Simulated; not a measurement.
# 2H-CrOSe bilayer (AA) in a perpendicular field, part 2 of 4

What dipole does a perpendicular field induce in the 2H-CrOSe bilayer (AA)? A positive field points along +c.

Plane-wave DFT, PBE-D3(BJ), built-in PAW (set soft_1); PAW set soft_1 (the session's first sound run).

So far. Step 2 (Relaxation): The lattice constant a goes from 2.927 to 2.901 Å.

## Step 3: Single point, field 0

A sawtooth potential applies the field, turning back in the middle of the vacuum. With the dipole correction the typed value is the field outside the slab. The induced dipole is small, so the SCF threshold is tight.

The cell differs from the one that the last finished run ended in (c 47.975 → 26.553 Å).

Input file input.yaml:

```yaml
crystal:
  lattice:
    - [2.9010728667, 0.0, 0.0]
    - [-1.4505364334, 2.5124028008, 0.0]
    - [0.0, 0.0, 26.5527847584]
  atoms:
    - { symbol: Se, position: [0.3333333333, 0.6666666667, 0.3389474996] }
    - { symbol: Cr, position: [0.0, 0.0, 0.4035078209] }
    - { symbol: O, position: [0.3333333333, 0.6666666667, 0.4419235824] }
    - { symbol: Se, position: [0.3333333333, 0.6666666667, 0.5584028662] }
    - { symbol: Cr, position: [0.0, 0.0, 0.6236716915] }
    - { symbol: O, position: [0.3333333333, 0.6666666667, 0.6610525004] }
kpoints:
  mp_grid: { grid: [18, 18, 1] }
  band_path:
    path: [[0, 0, 0], [0.5, 0, 0], [0.33333333, 0.33333333, 0], [0, 0, 0]]
    npoints: 16
hamiltonian:
  xc: pbe
  dispersion: d3bj
  pseudopotentials: { kind: paw, paw: { folder: soft_1 } }
scf:
  occupations: { method: fermi_dirac, width: 0.05 }
  convergence: { dr2_threshold: 1.0e-10 }
efield:
  axis: 3
  dipole_correction: true
  ramp_position: 0.97
  ramp_width: 0.06
  amplitude: 0
output:
  dos: { projected: true, e_range: [-6, 5] }
  bader: true
  write_potential: true
  write_density: true
  volumetric_format: npy
  elf: true
```

Started as:

```
$ dft run input.yaml --threads 4 --pin off --max-ram 6144MiB --backend cpu --events-out ev --progress --plain --runs-dir out
```

Numbers of over 12 decimals in the logs are rounded to 6 here.

Output:

```text
[...]
Crystal: 6 atoms, lattice volume = 193.534 Å³
Basis set: ecut = 420 eV, 3785 PW (Γ)
Bands: 44, of which v1, the nominal top of the filled ones, is band 36 counted from 1 (35 counted from 0)
Symmetry: 6 space group operations
[...]
k-points: 37 of 324 (time reversal used)
[...]
SCF iter   1: F=—  HF=-18840.760158 eV  |F-HF|=—  |Δ(HF+E_count)|=         —  Δρ=1.64e-1  dr2=5.68e1  ethr=3.10e-3  p=-0.000 e·Å  D=-1.24e-8 V/Å  ΔV_dip=0.00 eV  dr2_dipole=1.53e-1  V_vac-E_F(+/−)=4.36/4.36 eV  ⟨swp⟩=10.0  Hψ=7137  notcnv=0
efield: sawtooth ramp at fractional position 0.9700 (set: `efield.ramp_position`, or a place that a band, a saddle search or an elastic batch's reference lends), width 0.0600; the density the first Hamiltonian is built on has a dipole p = -0.000 e·Å; the dipole correction subtracts the counter field D = -1.24e-8 V/Å, which shifts the + side's vacuum level by +0.00 eV against the − side's; the planar-averaged density in the ramp window peaks in size at 3.7e-6 e/Å³
[...]
SCF iter   2: F=—  HF=-18852.850356 eV  |F-HF|=—  |Δ(HF+E_count)|=    1.21e1  Δρ=3.62e-1  dr2=3.26e2  ethr=3.10e-3  p=-0.090 e·Å  D=-8.44e-2 V/Å  ΔV_dip=2.24 eV  dr2_dipole=5.41e0  V_vac-E_F(+/−)=9.72/7.48 eV  ⟨swp⟩=4.9  Hψ=4937  notcnv=0  recentre
[...]
SCF iter  19: F=-18830.544177 eV  HF=-18830.544177 eV  |F-HF|=2.26e-10  |Δ(HF+E_count)|=  1.20e-10  Δρ=4.37e-8  dr2=3.00e-12  ethr=1.00e-12  p=-0.113 e·Å  D=-1.06e-1 V/Å  ΔV_dip=2.81 eV  dr2_dipole=2.33e-13  V_vac-E_F(+/−)=6.58/3.77 eV  ⟨swp⟩=5.3  Hψ=4259  notcnv=0
SCF 1 converged in 19 iterations: F = -18830.544177 eV  dr2 = 3.00e-12
[...]
NSCF: frozen V_eff on 49 k-points
efield: sawtooth ramp at fractional position 0.9700 (kept from the solve that this one continues, or follows in the run), width 0.0600; the density the first Hamiltonian is built on has a dipole p = -0.113 e·Å; the dipole correction subtracts the counter field D = -1.06e-1 V/Å, which shifts the + side's vacuum level by +2.81 eV against the − side's; the planar-averaged density in the ramp window peaks in size at 2.9e-6 e/Å³
[...]
SCF converged after 19 iterations
Free energy (F): -18830.544177 eV
[...]
Internal energy: -18830.524427 eV  (E = F + TS)
E sigma→0 (E₀):  -18830.534302 eV
Entropy (-TS):   -0.019750 eV (-3.292 meV/atom)
Fermi energy:    2.174048 eV
Dipole field:    D = -0.105820 V/Å  (p = -0.113178 e·Å, saw-weighted, corrected)
Work function:   Φ+ = 6.5831 eV   Φ− = 3.7734 eV
Levels:          The Fermi level and band energies are counted from a zero that moves with the ramp; work functions are not
[...]
--- Band table (eV; the first three rows and the last of 37) ---
  k-point 0: bands = [... 32 lower, 0.8702, 0.8702, 2.1729, 2.4248, 3.5670, 3.5670, 3.8289, 3.8289, ... 4 higher]
  k-point 1: bands = [... 32 lower, 0.7866, 0.8365, 2.1283, 2.3778, 3.5434, 3.5827, 3.8015, 3.8437, ... 4 higher]
  k-point 2: bands = [... 32 lower, 0.5789, 0.7504, 1.9791, 2.2257, 3.4793, 3.6057, 3.7264, 3.8637, ... 4 higher]
  k-point 36: bands = [... 32 lower, -0.7447, -0.1827, 0.9477, 1.0704, 2.1208, 2.2069, 3.1683, 3.3567, ... 4 higher]
--- Bader charges: 6 sites ---
  site symbol  charge [e]  shift [e]
     0     Se     -0.3890     0.0025
     1     Cr      1.3052     0.0010
     2      O     -0.9964     0.0035
     3     Se     -0.3048     0.0026
     4     Cr      1.3293     0.0014
     5      O     -0.9442     0.0039
  estimated error of the sums over rays = 6.3e-4 e
```

The job ended after 79 s (4 threads of AMD EPYC 7571, shared host; peak memory 0.79 GiB).

This step gave:

| Item | Value |
| --- | --- |
| energy at zero smearing | -18830.5343 eV |
| work function, upper face | 6.583 eV |
| work function, lower face | 3.773 eV |
| dipole along the normal | -0.1132 e·Å |
| step between the vacuum levels | 2.810 eV |

Running mean over a fixed 2.5 Å (it still follows the layers) of the planar mean; the ramp of the sawtooth is left out. Table of electron's electrostatic potential energy less the Fermi level by z:

z (Å), electron's electrostatic potential energy less the Fermi level (eV) and a bar from the least value:
```
      3.5       3.77 #########################
      4.0       3.77 #########################
      4.5       3.77 #########################
      5.0       3.77 #########################
      5.5       3.76 #########################
      6.0       3.73 #########################
      6.5       3.56 ########################
      7.0       2.76 #######################
      7.5       0.80 ###################
      8.0      -1.29 ###############
      8.5      -3.45 ###########
      9.0      -5.56 ########
      9.5      -7.89 ###
     10.0      -9.07 #
     10.5      -9.61 
     11.0      -8.82 #
     11.5      -6.58 ######
     12.0      -3.30 ############
     12.5      -0.32 #################
     13.0       1.18 ####################
     13.5       0.56 ###################
     14.0      -1.52 ###############
     14.5      -3.76 ###########
     15.0      -6.13 ######
     15.5      -8.16 ###
     16.0      -9.19 #
     16.5      -9.40 
     17.0      -8.06 ###
     17.5      -5.19 ########
     18.0      -1.50 ###############
     18.5       2.15 ######################
     19.0       5.03 ###########################
     19.5       6.36 ##############################
     20.0       6.55 ##############################
     20.5       6.58 ##############################
     21.0       6.58 ##############################
     21.5       6.58 ##############################
     22.0       6.58 ##############################
     22.5       6.58 ##############################
     23.0       6.58 ##############################
```

The density of states has structure finer than the step of the table below, so its rows give means over 0.25 eV, whole bins alone (the curve runs from -6 to 1.99 eV). Peaks (eV: height): -4.590: 24.4, -2.440: 10.1, -2.360: 10.2, -1.090: 11.8, 0.420: 14.1, 1.550: 14.7, 1.720: 14.0.

Density of states against energy, zero at the Fermi level; means over each step:

```csv
energy (eV),density of states (states/eV a cell)
-5.75,4.46
-5.50,3.46
-5.25,5.60
-5.00,4.62
-4.75,5.99
-4.50,11.9
-4.25,2.80
-4.00,2.02
-3.75,1.91
-3.50,1.73
-3.25,5.76
-3.00,3.02
-2.75,4.65
-2.50,4.06
-2.25,2.92
-2.00,2.89
-1.75,3.73
-1.50,1.82
-1.25,2.16
-1.00,7.53
-0.75,3.60
-0.50,1.14
-0.25,0.921
0.00,2.15
0.25,6.37
0.50,5.63
0.75,7.95
1.00,4.25
1.25,2.69
1.50,8.48
1.75,8.58
```

Projected DOS per atom over height of the atomic layer and energy from the Fermi level. Layers: Se Cr O Se Cr O from below.

Values in states/eV, 22 rows by 6 columns, each cell a mean:
```
0.61 1.27 0.34 0.60 3.27 1.28
0.40 3.18 1.29 0.27 1.07 0.45
0.32 0.84 0.24 0.44 1.17 0.21
0.72 2.85 0.28 0.63 2.27 0.19
0.59 2.46 0.23 0.52 2.64 0.27
0.11 1.07 0.12 0.06 0.75 0.18
0.01 0.27 0.16 0.03 0.34 0.18
0.03 0.46 0.20 0.19 1.85 0.60
0.31 3.03 0.70 0.16 1.37 0.24
0.06 0.31 0.01 0.25 0.86 0.03
0.56 1.11 0.09 0.64 0.96 0.12
0.50 0.59 0.15 0.58 0.54 0.22
0.50 0.48 0.27 1.14 0.78 0.55
1.01 0.69 0.56 0.97 0.53 0.49
1.46 0.64 0.70 0.82 0.44 0.44
0.45 0.19 0.21 0.39 0.15 0.18
0.53 0.22 0.34 0.42 0.17 0.39
0.47 0.32 1.07 0.51 0.98 2.83
0.49 1.36 2.94 0.61 1.00 2.00
0.82 0.70 1.62 0.60 0.57 0.98
0.40 0.43 0.75 0.45 0.54 0.93
0.59 0.63 1.17 0.61 1.06 1.84
```
Columns: height of the atomic layer (Å) from 9 to 17.6 (not evenly spaced); rows upwards: energy from the Fermi level (eV) from -5.96 to 1.96.

The electronic bands at the labelled points (eV, zero at the Fermi level):

```csv
point,band 33,band 34,band 35,band 36,band 37,band 38,band 39,band 40
Γ,-1.30,-1.30,0.00,0.25,1.39,1.39,1.65,1.65
halfway,-1.81,-1.63,-0.92,-0.68,0.44,0.60,1.16,1.38
M,-1.75,-1.54,-1.11,-0.86,0.27,0.37,0.54,0.68
halfway,-2.97,-2.45,-1.02,-0.83,0.09,0.18,0.82,0.98
K,-2.92,-2.36,-1.23,-1.10,-0.05,0.03,0.99,1.18
halfway,-2.59,-2.37,-0.96,-0.73,0.32,0.47,0.88,1.03
Γ,-1.30,-1.30,0.00,0.25,1.39,1.39,1.65,1.65
```

ELF in the ca plane at fractional y = 0.667, with atoms of Se and O within 0.2 Å of it. It is the smooth field of the valence electrons, not physical close to the nuclei.

Ten even steps from '0' (0.00) to '9' (0.89), each cell a mean:
```
00000000000000001234442122111000023444212211
00000000000000001233442122111000013344212211
00000000000000024677775211355410267777521135
00000000000001368997677314789830499767731478
00000000000001489983257326858950598425742675
00000000000002589983157326758950598315742675
00000000000001368997677314889830499767741488
00000000000000135788775211466410278877621136
```
Columns run along c (16.0 Å, from fractional 0.07 to 0.67 of the cell), rows up along a (2.9 Å). Atoms in or near the plane, at fractional coordinates: Se at (0.34, 0.33), O at (0.44, 0.33), Se at (0.56, 0.33), O at (0.66, 0.33).

Electrostatic potential energy in the ca plane at fractional y = 0.667, with atoms of Se and O within 0.2 Å of it. With pseudopotentials it is smooth inside the atoms' cores, unlike the true potential.

Values in eV, 5 rows by 16 columns, each cell a mean:
```
  7   7   7   7   7   6   4   1  -7  -8   6   6   3   0 -10  -5
  7   7   7   7   7   6   0  -8  -4  -4   5   6  -2  -7  -5  -3
  7   7   7   7   7   6  -8  -7  -4 -13 -14   6  -9  -9  -2 -19
  7   7   7   7   7   6  -7  -1  -5 -17 -18   6  -7  -5  -2 -23
  7   7   7   7   7   6  -3 -13  -3  -4   1   6  -7 -12  -3  -5
```
Columns run along c (16.0 Å, from fractional 0.07 to 0.67 of the cell; values clipped at the 3rd and 97th percentile), rows up along a (2.9 Å). Atoms in or near the plane, at fractional coordinates: Se at (0.34, 0.33), O at (0.44, 0.33), Se at (0.56, 0.33), O at (0.66, 0.33).

Valence density in the ca plane at fractional y = 0.667, with atoms of Se and O within 0.2 Å of it. It is the smooth field of the valence electrons, not physical close to the nuclei.

Values in e/Å³, 5 rows by 16 columns, each cell a mean:
```
 0  0  0  0  0  0  0  0  0  0  0  0  0  0  0  0
 0  0  0  0  0  0  0  1  0  0  0  0  0  1  0  0
 0  0  0  0  0  0  1 10  0  2  2  0  3  8  0  3
 0  0  0  0  0  0  2 20  0  3  3  0  5 17  0  4
 0  0  0  0  0  0  0  1  0  1  1  0  1  1  0  1
```
Columns run along c (16.0 Å, from fractional 0.07 to 0.67 of the cell), rows up along a (2.9 Å). Atoms in or near the plane, at fractional coordinates: Se at (0.34, 0.33), O at (0.44, 0.33), Se at (0.56, 0.33), O at (0.66, 0.33).

The work function of the upper face is 6.58 eV.

## Step 4: Single point, field 0.05 V/Å

input.yaml: that of step 3 with these lines changed.

```diff
@@ -29,6 +29,4 @@
   ramp_width: 0.06
-  amplitude: 0
+  amplitude: 0.05
 output:
-  dos: { projected: true, e_range: [-6, 5] }
-  bader: true
   write_potential: true
@@ -36,2 +34 @@
   volumetric_format: npy
-  elf: true
```

Output:

```text
[...]
Crystal: 6 atoms, lattice volume = 193.534 Å³
Basis set: ecut = 420 eV, 3785 PW (Γ)
Bands: 44, of which v1, the nominal top of the filled ones, is band 36 counted from 1 (35 counted from 0)
Symmetry: 6 space group operations
[...]
k-points: 37 of 324 (time reversal used)
[...]
k-point 0: bands = [... 32 lower, 0.8615, 0.8615, 2.1622, 2.4188, 3.5560, 3.5560, 3.8214, 3.8214, ... 4 higher]
  k-point 1: bands = [... 32 lower, 0.7780, 0.8278, 2.1176, 2.3717, 3.5323, 3.5716, 3.7941, 3.8361, ... 4 higher]
  k-point 2: bands = [... 32 lower, 0.5675, 0.7417, 1.9682, 2.2193, 3.4680, 3.5946, 3.7190, 3.8561, ... 4 higher]
  k-point 36: bands = [... 32 lower, -0.7569, -0.1907, 0.9359, 1.0620, 2.1099, 2.1980, 3.1561, 3.3478, ... 4 higher]
[key lines of the parts left out:]
SCF converged after 18 iterations
Free energy (F): -18830.539036 eV
Fermi energy:    2.164092 eV
Dipole field:    D = -0.086440 V/Å  (p = -0.092451 e·Å, saw-weighted, corrected)
```

Elapsed: 47 s, on 4 threads; peak memory 0.72 GiB.

The dipole is -0.0925 e·Å, 0.0207 e·Å from its value without field.

## Step 5: Atoms held, field -0.05 V/Å

input.yaml: that of step 4 with these lines changed.

```diff
@@ -29,3 +29,3 @@
   ramp_width: 0.06
-  amplitude: 0.05
+  amplitude: -0.05
 output:
```

Output:

```text
[...]
Crystal: 6 atoms, lattice volume = 193.534 Å³
Basis set: ecut = 420 eV, 3785 PW (Γ)
Bands: 44, of which v1, the nominal top of the filled ones, is band 36 counted from 1 (35 counted from 0)
Symmetry: 6 space group operations
[...]
k-points: 37 of 324 (time reversal used)
[...]
k-point 0: bands = [... 32 lower, 0.8787, 0.8787, 2.1835, 2.4306, 3.5779, 3.5779, 3.8364, 3.8364, ... 4 higher]
  k-point 1: bands = [... 32 lower, 0.7952, 0.8450, 2.1390, 2.3838, 3.5543, 3.5936, 3.8088, 3.8512, ... 4 higher]
  k-point 2: bands = [... 32 lower, 0.5901, 0.7590, 1.9898, 2.2320, 3.4904, 3.6167, 3.7337, 3.8712, ... 4 higher]
  k-point 36: bands = [... 32 lower, -0.7327, -0.1749, 0.9593, 1.0788, 2.1316, 2.2156, 3.1803, 3.3655, ... 4 higher]
[key lines of the parts left out:]
SCF converged after 18 iterations
Free energy (F): -18830.550354 eV
Fermi energy:    2.183853 eV
Dipole field:    D = -0.125191 V/Å  (p = -0.133896 e·Å, saw-weighted, corrected)
```

Run time: 54 s. Hardware: 4 threads; peak memory 0.73 GiB; 3.4 min of CPU time.

The dipole is -0.134 e·Å, -0.0207 e·Å from its value without field.

## Step 6: Atoms held, field 0.1 V/Å

input.yaml: that of step 5 with these lines changed.

```diff
@@ -27,5 +27,5 @@
   dipole_correction: true
-  ramp_position: 0.97
-  ramp_width: 0.06
-  amplitude: -0.05
+  ramp_position: 0.9382
+  ramp_width: 0.1032
+  amplitude: 0.1
 output:
```

Output:

```text
[...]
Crystal: 6 atoms, lattice volume = 193.534 Å³
Basis set: ecut = 420 eV, 3785 PW (Γ)
Bands: 44, of which v1, the nominal top of the filled ones, is band 36 counted from 1 (35 counted from 0)
Symmetry: 6 space group operations
[...]
k-points: 37 of 324 (time reversal used)
[...]
k-point 0: bands = [... 32 lower, 0.8979, 0.8979, 2.1966, 2.4579, 3.5900, 3.5900, 3.8589, 3.8589, ... 4 higher]
  k-point 1: bands = [... 32 lower, 0.8144, 0.8642, 2.1519, 2.4107, 3.5664, 3.6057, 3.8318, 3.8736, ... 4 higher]
  k-point 2: bands = [... 32 lower, 0.6012, 0.7781, 2.0025, 2.2579, 3.5018, 3.6286, 3.7567, 3.8936, ... 4 higher]
  k-point 36: bands = [... 32 lower, -0.7240, -0.1535, 0.9692, 1.0986, 2.1440, 2.2342, 3.1891, 3.3840, ... 4 higher]
[key lines of the parts left out:]
SCF converged after 17 iterations
Free energy (F): -18830.534932 eV
Fermi energy:    2.199231 eV
Dipole field:    D = -0.067055 V/Å  (p = -0.071718 e·Å, saw-weighted, corrected)
```

Run time: 52 s. Hardware: 4 threads; peak memory 0.74 GiB.

The dipole is -0.0717 e·Å, 0.0415 e·Å from its value without field.

## Step 7: Atoms held, field 0.2 V/Å

input.yaml: that of step 6 with these lines changed.

```diff
@@ -29,3 +29,3 @@
   ramp_width: 0.1032
-  amplitude: 0.1
+  amplitude: 0.2
 output:
```

Output:

```text
[...]
Crystal: 6 atoms, lattice volume = 193.534 Å³
Basis set: ecut = 420 eV, 3785 PW (Γ)
Bands: 44, of which v1, the nominal top of the filled ones, is band 36 counted from 1 (35 counted from 0)
Symmetry: 6 space group operations
[...]
k-points: 37 of 324 (time reversal used)
[...]
k-point 0: bands = [... 32 lower, 0.8965, 0.8965, 2.1910, 2.4618, 3.5838, 3.5838, 3.8596, 3.8596, ... 4 higher]
  k-point 1: bands = [... 32 lower, 0.8130, 0.8627, 2.1463, 2.4144, 3.5602, 3.5995, 3.8328, 3.8743, ... 4 higher]
  k-point 2: bands = [... 32 lower, 0.5943, 0.7765, 1.9967, 2.2610, 3.4952, 3.6223, 3.7577, 3.8942, ... 4 higher]
  k-point 36: bands = [... 32 lower, -0.7325, -0.1534, 0.9616, 1.0975, 2.1380, 2.2323, 3.1807, 3.3822, ... 4 higher]
[key lines of the parts left out:]
SCF converged after 18 iterations
Free energy (F): -18830.529834 eV
Fermi energy:    2.195134 eV
Dipole field:    D = -0.028266 V/Å  (p = -0.030231 e·Å, saw-weighted, corrected)
```

The job ended after 50 s (4 threads; peak memory 0.74 GiB; 3.2 min of CPU time).

The dipole is -0.0302 e·Å, 0.0829 e·Å from its value without field.

## Step 8: Single point, field 0.3 V/Å

input.yaml: that of step 7 with these lines changed.

```diff
@@ -27,6 +27,8 @@
   dipole_correction: true
-  ramp_position: 0.9382
-  ramp_width: 0.1032
-  amplitude: 0.2
+  ramp_position: 0.9355
+  ramp_width: 0.1086
+  amplitude: 0.3
 output:
+  dos: { projected: true, e_range: [-6, 5] }
+  bader: true
   write_potential: true
@@ -34 +36,2 @@
   volumetric_format: npy
+  elf: true
```

Output:

```text
[...]
Crystal: 6 atoms, lattice volume = 193.534 Å³
Basis set: ecut = 420 eV, 3785 PW (Γ)
Bands: 44, of which v1, the nominal top of the filled ones, is band 36 counted from 1 (35 counted from 0)
Symmetry: 6 space group operations
[...]
k-points: 37 of 324 (time reversal used)
[...]
k-point 36: bands = [... 32 lower, -0.7416, -0.1537, 0.9534, 1.0959, 2.1314, 2.2299, 3.1717, 3.3799, ... 4 higher]
--- Bader charges: 6 sites ---
  site symbol  charge [e]  shift [e]
     0     Se     -0.4009     0.0024
     1     Cr      1.3050     0.0011
     2      O     -0.9961     0.0035
     3     Se     -0.3052     0.0026
     4     Cr      1.3313     0.0013
     5      O     -0.9340     0.0039
  estimated error of the sums over rays = 6.1e-4 e
[key lines of the parts left out:]
SCF converged after 17 iterations
Free energy (F): -18830.528887 eV
Fermi energy:    2.190416 eV
Dipole field:    D = 0.010557 V/Å  (p = 0.011291 e·Å, saw-weighted, corrected)
```

Elapsed: 81 s, on 4 threads; peak memory 0.75 GiB; 5.3 min of CPU time.

The dipole is 0.0113 e·Å, 0.124 e·Å from its value without field.

(Continued in part 3 of 4.)

[Logs are printed without paths, hosts, clocks, repeated set-up lines and the standing remarks that a program may print on its own settings, such as how far it seeks lower states.]

[Hosts, paths, dates, database ids (printed as entryN), source tags and the programs' standing remarks are cut or masked in the printed files.]

[Maps of the electrostatic potential energy from the program leave out the sawtooth potential of an applied field or a dipole correction, so their vacuum need not be flat; planar profiles and work functions include it.]

[The density of states shown here was stored with 400 of the rows of the run's finer table, so its peaks can read low, often by over a quarter, or be missed, and its means over a window can be off by a tenth or more.]
